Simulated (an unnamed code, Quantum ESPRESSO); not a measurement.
**Mode couplings of MnSe (Fm-3m) in a second program**

Aim: mode couplings and λ of MnSe (Fm-3m) by double-delta sums in Quantum ESPRESSO. The first relaxation steps of the session are not shown, so no cell shown is the starting entry, unless a step says so.

Main program and level: the unnamed code and Quantum ESPRESSO 7.5; DFT PBEsol, scalar-relativistic, plane waves, PAW, in the first sound run; inputs show where later runs differ.

### Step 1. The cell after earlier relaxation steps

Symmetry: Fm-3m, No. 225, cubic system. Conventional cell: a = 5.223 Å, b = 5.223 Å, c = 5.223 Å, α = 90.00°, β = 90.00°, γ = 90.00°. Nearest to Mn lie 6 Se at 2.61 Å. Nearest to Se lie 6 Mn at 2.61 Å. Farther neighbours and most contacts between anions are not listed.

### Step 2. Relaxing cell and atoms

The cell moved far, so the relaxation is started again from the new cell to confirm it. Earlier relaxation steps are not shown.

File input.yaml:

```yaml
crystal:
  lattice:
    - [0.0, 2.6114030516, 2.6114030516]
    - [2.6114030516, 0.0, 2.6114030516]
    - [2.6114030516, 2.6114030516, 0.0]
  atoms:
    - { symbol: Mn, position: [0.0, 0.0, 0.0], spin: 4.27 }
    - { symbol: Se, position: [0.5, 0.5, 0.5] }
kpoints:
  mp_grid: { grid: [10, 10, 10] }
hamiltonian:
  xc: pbesol
scf:
  occupations: { method: gaussian, width: 0.1 }
output:
  forces: true
  stress: true
  eigenvalues: true
  populations: true
magnetization:
  spin_polarized: true
relax:
  adjacent_minimum: "off"
  f_tol: 0.005
  max_steps: 80
  cell: { stress_tol: 0.05 }
```

Started as:

```bash
$ dft run input.yaml --threads 4 --pin off --max-ram 8192MiB --backend cpu --events-out ev --progress --plain --runs-dir out
```

Output:

```text
[the first part of the log is left out]
  E_ewald      = -3761.182621
  E_core_change = 1.178101  (= ΣΔE_core)
  E_smearing   = -0.005907  (= −TS)
  E_closure    = -0.000000  (closes the sum)
  Σ components = -9293.431217   (vs F -9293.431217, Δ=0.00e0)
--- Forces (eV/Å), atoms counted from 1 ---
  atom   1  Mn    -0.00000000     0.00000000     0.00000000
  atom   2  Se    -0.00000000     0.00000000     0.00000000
  max |Σ_I F_I| component: 5.32e-30 eV/Å
--- Stress (GPa, compression-positive) ---
       -0.044369       0.000000      -0.000000
        0.000000      -0.044369      -0.000000
        0.000000       0.000000      -0.044369
  P = ⅓ Tr σ = -0.0444 GPa (-0.444 kbar)
--- Band table (eV; the first three rows and the last of 94) ---
  k-point 0 ↑: bands = ["-68.4388", "-37.3225", "-37.3225", "-37.3225", "-35.3613", "-35.3613", "-35.3515", "-35.3515", "-35.3515", "-2.3752", "9.6619", "9.6619", "9.6619", "9.7584", "9.7584", "11.4518", "11.4518", "11.4518", "14.9057", "21.6549", "21.6549", "21.6549"]
  k-point 1 ↑: bands = ["-68.4387", "-37.3233", "-37.3228", "-37.3228", "-35.3610", "-35.3610", "-35.3514", "-35.3514", "-35.3514", "-2.2653", "9.3872", "9.4333", "9.4333", "9.7271", "9.7271", "10.8752", "11.8137", "11.8137", "15.6965", "20.5752", "21.5782", "21.5782"]
  k-point 2 ↑: bands = ["-68.4386", "-37.3256", "-37.3237", "-37.3237", "-35.3602", "-35.3602", "-35.3513", "-35.3512", "-35.3512", "-1.9542", "8.2834", "8.8985", "8.8985", "9.8548", "9.8548", "10.4726", "12.5021", "12.5021", "16.6417", "20.0294", "20.6674", "20.6674"]
  k-point 46 ↓: bands = ["-64.2586", "-35.3431", "-35.3420", "-35.3361", "-35.3356", "-35.3350", "-33.2225", "-33.2206", "-33.2168", "-0.4502", "7.5000", "8.2097", "8.6271", "13.3627", "13.8494", "13.9571", "14.2100", "14.2757", "18.1299", "20.4893", "21.4113", "21.8328"]
--- Relaxed structure (1 steps of the walk, 1 accepted, 1 SCFs on fresh bases) ---
  F+E_penalty+E_count = -9293.43121669 eV   max|allowed force component| = 1.150e-30 eV/Å   (the final SCF, on the basis selected at the relaxed cell)
  cell:  # Å, volume = 35.6165 Å³
    - [0.0, 2.6114030516, 2.6114030516]
    - [2.6114030516, 0.0, 2.6114030516]
    - [2.6114030516, 2.6114030516, 0.0]
  atoms:
    - { symbol: Mn, position: [0.0, 0.0, 0.0] }
    - { symbol: Se, position: [0.5, 0.5, 0.5] }
--- Löwdin populations: 2 sites ---
  site symbol       q [e]    m [muB]
     0     Mn     14.1557     4.1054
     1     Se     16.6776     0.1396
  spilling = 0.005377 (of n_electrons = 31.000000)
```

Wall time 6 s (4 threads of Arm Neoverse N1, shared host); peak memory 0.38 GiB.

Little changed from the start: no atom moved by 0.005 Å and no cell edge by 0.1 %.

Numbers from this step:

```
magnetization          : 4.267 μB
absolute magnetization : 4.271 μB
site moments           : 3.886, 0.06831 μB
pressure               : -0.04437 GPa
volume per atom        : 17.81 Å³
metallic on mesh       : yes
gap on the k-mesh      : 0 eV
```

The largest force is now zero by symmetry and the largest stress component 0.044 GPa.

### Step 3. Second program, ground state

ph.x needs a tightly converged ground state on the same k mesh; the cell is that of the step before.

This step: DFT PBEsol, scalar-relativistic, plane waves, GBRV ultrasoft pseudopotentials (Quantum ESPRESSO 7.5).

File pw.in:

```
&CONTROL
  calculation = 'scf'
  prefix      = 'x'
  outdir      = './tmp'
  pseudo_dir  = './pseudo'
  tprnfor     = .true.
  tstress     = .true.
/
&SYSTEM
  ibrav                     = 0
  nat                       = 2
  ntyp                      = 2
  ecutwfc                   = 52.0
  ecutrho                   = 416.0
  occupations               = 'smearing'
  smearing                  = 'mv'
  degauss                   = 0.01469973
  nbnd                      = 20
  nspin                     = 2
  starting_magnetization(1) = 0.285
/
&ELECTRONS
  conv_thr    = 1.0d-11
  mixing_beta = 0.5
/
ATOMIC_SPECIES
 Mn     54.9380  Mn.upf
 Se     78.9710  Se.upf
CELL_PARAMETERS angstrom
     0.000000000    2.611403052    2.611403052
     2.611403052    0.000000000    2.611403052
     2.611403052    2.611403052    0.000000000
ATOMIC_POSITIONS crystal
 Mn     0.000000000   0.000000000   0.000000000
 Se     0.500000000   0.500000000   0.500000000
K_POINTS automatic
 8 8 8 0 0 0
```

Started as:

```bash
$ OMP_NUM_THREADS=1 mpirun -n 4 pw.x -nk 4 -in pw.in > pw.x.log
```

Output:

```text
Program PWSCF v.7.5

     This program is part of the open-source Quantum ESPRESSO suite
     for quantum simulation of materials; please cite
         "P. Giannozzi et al., J. Phys.:Condens. Matter 21 395502 (2009);
         "P. Giannozzi et al., J. Phys.:Condens. Matter 29 465901 (2017);
         "P. Giannozzi et al., J. Chem. Phys. 152 154105 (2020);
     in publications or presentations arising from this work. More details at

     Message from routine setup:
     using ibrav=0 with symmetry is DISCOURAGED, use correct ibrav instead

     G-vector sticks info
     --------------------
     sticks:   dense  smooth     PW     G-vecs:    dense   smooth      PW
     Sum        1393     691    211                34333    12051    2085

     Using Slab Decomposition

     bravais-lattice index     =            0
     lattice parameter (alat)  =       6.9789  a.u.
     unit-cell volume          =     240.3523 (a.u.)^3
     number of atoms/cell      =            2
     number of atomic types    =            2
     number of electrons       =        21.00
     number of Kohn-Sham states=           20
     kinetic-energy cutoff     =      52.0000  Ry
     charge density cutoff     =     416.0000  Ry
     scf convergence threshold =      1.0E-11
     mixing beta               =       0.5000
     number of iterations used =            8  plain     mixing
     Exchange-correlation= SLA  PW   PSX  PSC
                           (   1   4  10   8   0   0   0)

     celldm(1)=   6.978913  celldm(2)=   0.000000  celldm(3)=   0.000000
     celldm(4)=   0.000000  celldm(5)=   0.000000  celldm(6)=   0.000000

     crystal axes: (cart. coord. in units of alat)
               a(1) = (   0.000000   0.707107   0.707107 )
               a(2) = (   0.707107   0.000000   0.707107 )
               a(3) = (   0.707107   0.707107   0.000000 )

     reciprocal axes: (cart. coord. in units 2 pi/alat)
               b(1) = ( -0.707107  0.707107  0.707107 )
               b(2) = (  0.707107 -0.707107  0.707107 )
               b(3) = (  0.707107  0.707107 -0.707107 )

     PseudoPot. # 1 for Mn read from file:
     ./pseudo/Mn.upf
     Pseudo is Ultrasoft + core correction, Zval = 15.0
     Using radial grid of  859 points,  6 beta functions with:
                l(1) =   0
                l(2) =   0
                l(3) =   1
                l(4) =   1
                l(5) =   2
                l(6) =   2
     Q(r) pseudized with  8 coefficients,  rinner =    0.950   0.950   0.950
                                                       0.950   0.950

     PseudoPot. # 2 for Se read from file:
     ./pseudo/Se.upf
     Pseudo is Ultrasoft + core correction, Zval =  6.0
     Using radial grid of  877 points,  6 beta functions with:
                l(1) =   0
                l(2) =   0
                l(3) =   1
                l(4) =   1
                l(5) =   2
                l(6) =   2
     Q(r) pseudized with  8 coefficients,  rinner =    1.300   1.300   1.300
                                                       1.300   1.300

     atomic species   valence    mass     pseudopotential
     Mn               15.00    54.93800     Mn( 1.00)
     Se                6.00    78.97100     Se( 1.00)

     Starting magnetic structure
     atomic species   magnetization
     Mn              0.285
     Se              0.000

     48 Sym. Ops., with inversion, found

   Cartesian axes

     site n.     atom                  positions (alat units)
         1        Mn     tau(   1) = (   0.0000000   0.0000000   0.0000000  )
         2        Se     tau(   2) = (   0.7071068   0.7071068   0.7071068  )

     number of k points=    29  Marzari-Vanderbilt smearing, width (Ry)=  0.0147
                       cart. coord. in units 2pi/alat
        k(    1) = (   0.0000000   0.0000000   0.0000000), wk =   0.0019531
        k(    2) = (   0.0883883   0.0883883  -0.0883883), wk =   0.0156250
        k(    3) = (   0.1767767   0.1767767  -0.1767767), wk =   0.0156250
        k(    4) = (   0.2651650   0.2651650  -0.2651650), wk =   0.0156250
        k(    5) = (  -0.3535534  -0.3535534   0.3535534), wk =   0.0078125
        k(    6) = (   0.1767767   0.0000000   0.0000000), wk =   0.0117188
        k(    7) = (   0.2651650   0.0883883  -0.0883883), wk =   0.0468750
        k(    8) = (   0.3535534   0.1767767  -0.1767767), wk =   0.0468750
        k(    9) = (  -0.2651650  -0.4419417   0.4419417), wk =   0.0468750
        k(   10) = (  -0.1767767  -0.3535534   0.3535534), wk =   0.0468750
        k(   11) = (  -0.0883883  -0.2651650   0.2651650), wk =   0.0468750
        k(   12) = (   0.0000000  -0.1767767   0.1767767), wk =   0.0234375
        k(   13) = (   0.3535534   0.0000000   0.0000000), wk =   0.0117188
        k(   14) = (   0.4419417   0.0883883  -0.0883883), wk =   0.0468750
        k(   15) = (  -0.1767767  -0.5303301   0.5303301), wk =   0.0468750
        k(   16) = (  -0.0883883  -0.4419417   0.4419417), wk =   0.0468750
[...]
k(   22) = (   0.3535534   0.1767767   0.0000000), wk =   0.0468750
        k(   23) = (  -0.2651650  -0.4419417   0.6187184), wk =   0.0937500
        k(   24) = (  -0.1767767  -0.3535534   0.5303301), wk =   0.0468750
        k(   25) = (  -0.1767767  -0.5303301   0.7071068), wk =   0.0468750
        k(   26) = (  -0.0883883  -0.4419417   0.6187184), wk =   0.0937500
        k(   27) = (   0.0000000  -0.3535534   0.5303301), wk =   0.0468750
        k(   28) = (  -0.7071068   0.1767767  -0.0000000), wk =   0.0234375
        k(   29) = (  -0.7071068   0.3535534   0.0000000), wk =   0.0117188

     Dense  grid:    34333 G-vectors     FFT dimensions: (  45,  45,  45)

     Smooth grid:    12051 G-vectors     FFT dimensions: (  36,  36,  36)

     Check: negative core charge=   -0.000019
     Generating pointlists ...
     new r_m :   0.2917 (alat units)  2.0356 (a.u.) for type    1
     new r_m :   0.2917 (alat units)  2.0356 (a.u.) for type    2

     Initial potential from superposition of free atoms

     starting charge      20.4999, renormalised to      21.0000
     Starting wfcs are   17 randomized atomic wfcs +    3 random wfcs

     Self-consistent Calculation

     iteration #  1     ecut=    52.00 Ry     beta= 0.50
     Davidson diagonalization with overlap
     ethr =  1.00E-02,  avg # of iterations =  5.9

     total energy              =    -254.10023267 Ry
     estimated scf accuracy    <       0.68345997 Ry

     total magnetization       =     4.20 Bohr mag/cell
[...]
k = 0.1768 0.0000 0.0000 (  1503 PWs)   bands (ev):

   -70.2700 -39.1419 -39.1413 -39.1413  -3.7841   7.0312   7.7872   7.7872
     7.8359   8.0628   9.7785   9.8107   9.8107  14.9228  18.4905  19.0725
    19.8929  19.8929  23.0489  23.8688

          k = 0.2652 0.0884-0.0884 (  1515 PWs)   bands (ev):

   -70.2699 -39.1442 -39.1418 -39.1415  -3.4256   6.1038   7.1606   7.3378
     7.9855   8.2197   8.9827  10.1375  10.8148  15.9832  17.2147  18.0411
    19.5465  20.7130  23.2890  23.3861

          k = 0.3536 0.1768-0.1768 (  1497 PWs)   bands (ev):

   -70.2697 -39.1471 -39.1421 -39.1420  -2.8887   4.8796   6.4905   6.7768
     8.2011   8.4241   8.8234  10.7993  11.3789  15.4985  16.1856  18.4655
    19.2427  22.0262  23.6309  24.3454

          k =-0.2652-0.4419 0.4419 (  1518 PWs)   bands (ev):

[...]
20.7718  22.5973  25.0214  25.1176

          k =-0.1768-0.3536 0.3536 (  1517 PWs)   bands (ev):

[...]
20.4728  23.0010  23.0869  25.7033

          k =-0.0884-0.2652 0.2652 (  1524 PWs)   bands (ev):

[...]
18.7363  21.2724  23.1746  24.4142

          k = 0.0000-0.1768 0.1768 (  1512 PWs)   bands (ev):

[...]
19.0044  20.3561  22.6718  22.9741

          k = 0.3536 0.0000 0.0000 (  1523 PWs)   bands (ev):

[...]
20.5597  20.5597  24.6198  26.2751

          k = 0.4419 0.0884-0.0884 (  1519 PWs)   bands (ev):

[...]
20.5015  22.2931  25.3469  26.2006

          k =-0.1768-0.5303 0.5303 (  1527 PWs)   bands (ev):

[...]
19.6249  23.4643  25.4748  26.4686

          k =-0.0884-0.4419 0.4419 (  1527 PWs)   bands (ev):

[...]
19.8689  23.1237  23.1322  26.0374

          k = 0.0000-0.3536 0.3536 (  1522 PWs)   bands (ev):

[...]
k = 0.5303-0.0000 0.0000 (  1524 PWs)   bands (ev):

[...]
k =-0.0884-0.6187 0.6187 (  1534 PWs)   bands (ev):

[...]
k = 0.0000-0.5303 0.5303 (  1528 PWs)   bands (ev):

[...]
k =-0.7071 0.0000 0.0000 (  1524 PWs)   bands (ev):

[...]
k = 0.3536 0.1768 0.0000 (  1520 PWs)   bands (ev):

[...]
k =-0.2652-0.4419 0.6187 (  1525 PWs)   bands (ev):

[...]
k =-0.1768-0.3536 0.5303 (  1530 PWs)   bands (ev):

[...]
k =-0.1768-0.5303 0.7071 (  1527 PWs)   bands (ev):

[...]
k =-0.0884-0.4419 0.6187 (  1522 PWs)   bands (ev):

[...]
k = 0.0000-0.3536 0.5303 (  1525 PWs)   bands (ev):

[...]
k =-0.7071 0.1768-0.0000 (  1532 PWs)   bands (ev):

[...]
k =-0.7071 0.3536 0.0000 (  1540 PWs)   bands (ev):

[...]
------ SPIN DOWN ----------

          k = 0.0000 0.0000 0.0000 (  1471 PWs)   bands (ev):

[...]
k = 0.0884 0.0884-0.0884 (  1501 PWs)   bands (ev):

[...]
k = 0.1768 0.1768-0.1768 (  1525 PWs)   bands (ev):

[...]
k = 0.2652 0.2652-0.2652 (  1510 PWs)   bands (ev):

[...]
k =-0.3536-0.3536 0.3536 (  1502 PWs)   bands (ev):

[...]
k = 0.1768 0.0000 0.0000 (  1503 PWs)   bands (ev):

[...]
k = 0.2652 0.0884-0.0884 (  1515 PWs)   bands (ev):

[...]
k = 0.3536 0.1768-0.1768 (  1497 PWs)   bands (ev):

[...]
k =-0.2652-0.4419 0.4419 (  1518 PWs)   bands (ev):

[...]
k =-0.1768-0.3536 0.3536 (  1517 PWs)   bands (ev):

[...]
k =-0.0884-0.2652 0.2652 (  1524 PWs)   bands (ev):

[...]
k = 0.0000-0.1768 0.1768 (  1512 PWs)   bands (ev):

[...]
k = 0.3536 0.0000 0.0000 (  1523 PWs)   bands (ev):

[...]
k = 0.4419 0.0884-0.0884 (  1519 PWs)   bands (ev):

[...]
k =-0.1768-0.5303 0.5303 (  1527 PWs)   bands (ev):

[...]
k =-0.0884-0.4419 0.4419 (  1527 PWs)   bands (ev):

[...]
k = 0.0000-0.3536 0.3536 (  1522 PWs)   bands (ev):

[...]
k = 0.5303-0.0000 0.0000 (  1524 PWs)   bands (ev):

[...]
k =-0.0884-0.6187 0.6187 (  1534 PWs)   bands (ev):

[...]
k = 0.0000-0.5303 0.5303 (  1528 PWs)   bands (ev):

[...]
k =-0.7071 0.0000 0.0000 (  1524 PWs)   bands (ev):

[...]
k = 0.3536 0.1768 0.0000 (  1520 PWs)   bands (ev):

[...]
21.0602  21.7156  25.5807  26.0080

          k =-0.2652-0.4419 0.6187 (  1525 PWs)   bands (ev):

[...]
20.7949  23.2393  26.2745  26.4473

          k =-0.1768-0.3536 0.5303 (  1530 PWs)   bands (ev):

[...]
20.7513  23.8170  25.5655  26.9070

          k =-0.1768-0.5303 0.7071 (  1527 PWs)   bands (ev):

[...]
22.8338  23.2818  26.8544  27.9466

          k =-0.0884-0.4419 0.6187 (  1522 PWs)   bands (ev):

   -65.7809 -34.7614 -34.7587 -34.7560  -2.0908   5.6362   6.5400   7.5227
    11.6335  12.3538  12.4945  12.7138  12.8839  16.1578  18.6353  19.6107
    21.1850  24.1458  26.0308  27.8647

          k = 0.0000-0.3536 0.5303 (  1525 PWs)   bands (ev):

   -65.7809 -34.7608 -34.7592 -34.7553  -2.1323   5.6007   6.4235   7.6049
    12.1067  12.1266  12.4385  12.6628  13.3274  16.8848  18.1274  19.3436
    20.7960  23.7536  24.7441  28.8894

          k =-0.7071 0.1768-0.0000 (  1532 PWs)   bands (ev):

   -65.7809 -34.7622 -34.7578 -34.7569  -2.0795   5.5346   7.2685   7.4348
    11.0458  12.1649  12.5524  12.6234  12.7224  14.7893  18.3976  21.6233
    22.0608  25.1836  26.5966  27.2585

          k =-0.7071 0.3536 0.0000 (  1540 PWs)   bands (ev):

   -65.7809 -34.7600 -34.7600 -34.7569  -2.0293   6.2146   6.2146   6.9332
    12.1268  12.1268  12.2746  12.6241  12.6832  17.4221  18.8269  19.4559
    19.4559  26.0548  26.0548  27.2384

     the Fermi energy is    11.3449 ev

!    total energy              =    -254.42115511 Ry
     estimated scf accuracy    <          5.4E-12 Ry
     smearing contrib. (-TS)   =      -0.00042220 Ry
     internal energy E=F+TS    =    -254.42073291 Ry

     The total energy is F=E-TS. E is the sum of the following terms:
     one-electron contribution =    -131.64330212 Ry
     hartree contribution      =      74.30364135 Ry
     xc contribution           =     -55.96181713 Ry
     ewald contribution        =    -141.11925502 Ry

     total magnetization       =     4.43 Bohr mag/cell
     absolute magnetization    =     4.43 Bohr mag/cell

     convergence has been achieved in  13 iterations

     negative rho (up, down):  0.000E+00 1.454E-04

     Forces acting on atoms (cartesian axes, Ry/au):

     atom    1 type  1   force =    -0.00000000   -0.00000000    0.00000000
     atom    2 type  2   force =     0.00000000    0.00000000   -0.00000000

     Total force =     0.000000     Total SCF correction =     0.000000

     Computing stress (Cartesian axis) and pressure

     negative rho (up, down):  0.000E+00 1.454E-04
          total   stress  (Ry/bohr**3)                   (kbar)     P=       16.73
   0.00011372   0.00000000   0.00000000           16.73        0.00        0.00
   0.00000000   0.00011372   0.00000000            0.00       16.73        0.00
   0.00000000   0.00000000   0.00011372            0.00        0.00       16.73

     Writing all to output data dir ./tmp/x.save/ :
     XML data file, charge density, pseudopotentials, collected wavefunctions

   JOB DONE.
```

This step gave:

- pressure: 1.673 GPa
- magnetization: 4.43 μB

With these potentials, mesh and smearing the cell is at 1.7 GPa, so it is not at its own rest, or the cutoff leaves a Pulay stress.

(Continued in part 2 of 4.)

[Logs are printed without paths, hosts, clocks, repeated set-up lines and the standing remarks that a program may print on its own settings, such as how far it seeks lower states.]

[Hosts, paths, dates, database ids (printed as entryN), source tags and the programs' standing remarks are cut or masked in the printed files.]
